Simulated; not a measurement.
# Lattice dynamics of PbTe(001) slab, 2 layers, part 2 of 2

How does PbTe(001) slab, 2 layers vibrate, and is this structure a minimum?

DFT LDA, scalar-relativistic, plane waves, PAW; PAW set soft_1.

So far. Step 4 (Relaxing to small forces for the phonons): The largest force component left is 0.17 meV/Å, within the tolerances set.

In doubt: the program warns that the response may not be converged on this k-mesh (step 5), which bears on dielectric and field responses.

## 5. Linear response at the zone centre (continued)

Transverse modes. Lines of the infrared spectrum (strongest = 100):

| position (cm⁻¹) | label | relative intensity |
| --- | --- | --- |
| 34 | Eg | 0.0 |
| 45 | A1g | 0.0 |
| 51 | Eu | 100 |
| 80 | Eg | 0.0 |
| 114 | A1g | 0.0 |
| 133 | A2u | 0.0 |

Before it was imposed, the acoustic sum rule was missed by 4.0e-4 eV/Å² and the charge sum rule by 0.023 e. Small misses are needed for a sound result but don't prove that mesh and cutoff are converged. The lowest optical mode is real, 34.4 cm⁻¹.

## 6. Response at finite wavevector

Stability and thermal properties need the whole zone. Linear response on a 4×4×1 q mesh gives force constants as far as a supercell of that size would, and the tensors from the zone-centre run are typed in so that the long-range dipole term is interpolated apart.

This step: DFT LDA, scalar-relativistic, plane waves, PAW.

Input file input.yaml:

```yaml
crystal:
  lattice:
    - [3.1883516062, 3.1883516062, 0.0]
    - [-3.1883516062, 3.1883516062, 0.0]
    - [0.0, 0.0, 30.25999444]
  atoms:
    - { symbol: Pb, position: [0.0, 0.0, 0.2243523221] }
    - { symbol: Pb, position: [0.5, 0.5, 0.3119993957] }
    - { symbol: Te, position: [0.5, 0.5, 0.2138542847] }
    - { symbol: Te, position: [0.0, 0.0, 0.3224974331] }
  periodic: [true, true, false]
kpoints:
  mp_grid: { grid: [8, 8, 1] }
hamiltonian:
  xc: lda
  pseudopotentials: { kind: paw, paw: { folder: soft_1 }, xc_functional: pbe }
scf:
  occupations: { method: fixed }
output:
  eigenvalues: true
phonons:
  method: dfpt
  qmesh: [4, 4, 1]
  temperatures: { t_max: 1000, t_step: 50 }
  qpath:
    path: [[0.0, 0.0, 0.0], [0.0, 0.5, 0.0], [0.5, 0.5, 0.0], [0.0, 0.0, 0.0]]
    npoints: 10
  non_analytic_term:
    high_frequency_dielectric_tensor: [[7.4662, 0.0, 0.0], [0.0, 7.4662, 0.0], [0.0, 0.0, 1.1962]]
    born_effective_charges:
      - { species: Pb, tensor: [[5.863, 0.0, 0.0], [0.0, 5.863, 0.0], [0.0, 0.0, 0.1721]] }
      - { species: Pb, tensor: [[5.863, 0.0, 0.0], [0.0, 5.863, 0.0], [0.0, 0.0, 0.1721]] }
      - { species: Te, tensor: [[-5.863, 0.0, 0.0], [0.0, -5.863, 0.0], [0.0, 0.0, -0.1721]] }
      - { species: Te, tensor: [[-5.863, 0.0, 0.0], [0.0, -5.863, 0.0], [0.0, 0.0, -0.1721]] }
    source: "zone-centre run at this cell"
```

Started as:

```
$ dft run input.yaml --threads 4 --pin off --max-ram 16384MiB --backend cpu --events-out ev --progress --plain --runs-dir out
```

It took 0.14 s on 4 threads of Arm Neoverse V1, shared host; peak memory 0.11 GiB.

The program refused the input before any cycle.

The program's message: “Error: invalid value for `phonons.non_analytic_term`: in a vacuum only a neutral sheet or wire takes such a term, with phonons.isolated: true”

## 7. The dispersion

input.yaml: that of step 6 with these lines changed.

```diff
@@ -21,3 +21,3 @@
 phonons:
-  method: dfpt
+  method: fd
   qmesh: [4, 4, 1]
```

Run time: 0.2 s. Hardware: 4 threads; peak memory 0.1 GiB.

The program refused the input before any cycle.

The program's message: “Error: invalid value for `phonons.non_analytic_term`: in a vacuum only a neutral sheet or wire takes such a term, with phonons.isolated: true”

## 8. Phonons on a q mesh

Stability and thermal properties need the whole zone. Linear response on a 4×4×1 q mesh gives force constants as far as a supercell of that size would.

This step: DFT LDA, scalar-relativistic, plane waves, PAW; PAW set soft_1.

input.yaml, the sections that differ from step 7:

```yaml
phonons:
  method: dfpt
  dielectric: false
  qmesh: [4, 4, 1]
  temperatures: { t_max: 1000, t_step: 50 }
  qpath:
    path: [[0.0, 0.0, 0.0], [0.0, 0.5, 0.0], [0.5, 0.5, 0.0], [0.0, 0.0, 0.0]]
    npoints: 10
# crystal, kpoints, hamiltonian, scf, output: as in step 7
```

Wall time 22 min (4 threads); peak memory 3.5 GiB; 86 min of CPU time.

Frequencies (cm⁻¹) solved at each irreducible wavevector; negative means imaginary. Frequencies by wavevector, by row:

| q in reciprocal lattice units | star | mode 1 | mode 2 | mode 3 | mode 4 | mode 10 | mode 11 | mode 12 |
| --- | --- | --- | --- | --- | --- | --- | --- | --- |
| 0 0 0 | 1 | 0 | 0 | 0 | 34.4 | 79.7 | 114.2 | 133.3 |
| 0 0.25 0 | 4 | 15.1 | 38 | 38.3 | 46.8 | 115.4 | 119.2 | 130.1 |
| 0 -0.5 0 | 2 | 30.7 | 30.7 | 56.6 | 56.6 | 106 | 124.4 | 124.4 |
| 0.25 0.25 0 | 4 | 19.9 | 23.9 | 38.7 | 41.5 | 102.2 | 118.7 | 126.7 |
| 0.25 -0.5 0 | 4 | 28.6 | 28.6 | 45.9 | 45.9 | 97.7 | 122.8 | 122.8 |
| -0.5 -0.5 0 | 1 | 27.8 | 27.8 | 30.5 | 30.5 | 83.7 | 120.2 | 120.2 |

Symmetry leaves 6 wavevectors to solve. The lowest mode among them, the acoustic zeros apart, lies at q = (0, 0.25, 0) and is real, 15.1 cm⁻¹.

## 9. What came out

```
space group after relaxation (within 0.01 Å)            : P4/nmm
area per atom                                           : 5.08 Å²
gap on the k-mesh                                       : 1.30 eV
highest optical mode at the zone centre (no LO-TO term) : 133 cm⁻¹
lowest optical zone-centre mode                         : 34.4 cm⁻¹
largest Born charge (third of the trace)                : 3.97 e
lowest mode on the q mesh (acoustic modes at Γ apart)   : 15.1 cm⁻¹
highest frequency on the path or at a solved wavevector : 133 cm⁻¹
zero-point energy per atom                              : 13.5 meV
heat capacity at 300 K                                  : 24.6 J/(mol atoms K)
vibrational entropy at 300 K                            : 55.0 J/(mol atoms K)
imaginary modes on the 4×4×1 q mesh                     : none
```

In words: The structure is a minimum as far as tested: no mode is imaginary at the 6 irreducible wavevectors of the 4×4×1 mesh, and the softest away from the acoustic zeros lies at 15 cm⁻¹. Without the field, the optical modes at Γ span 34 to 133 cm⁻¹. The strongest infrared line is at 51 cm⁻¹. In a sheet or slab the interpolated bending branch near Γ is rough, since the rotational sum rule isn't imposed. The interpolation holds no dipole term, so the longitudinal optical branches lack the steep rise from Γ that a polar sheet shows. Dielectric tensors refer to the cell with its vacuum. In at least one run the field response is not settled by the k meshes in reach, so its dielectric tensor, Born charges and longitudinal modes are rough. Spin-orbit coupling is left out, which can matter for the heavy elements here. The PAW files were made for PBE and serve the other functionals too. The starting cell was built on a prototype and not taken from a measurement. These are harmonic frequencies at zero temperature: anharmonic shifts, linewidths and thermal expansion are left out.

[Logs are printed without paths, hosts, clocks, repeated set-up lines and the standing remarks that a program may print on its own settings, such as how far it seeks lower states.]

[Hosts, paths, dates, database ids (printed as entryN), source tags and the programs' standing remarks are cut or masked in the printed files.]
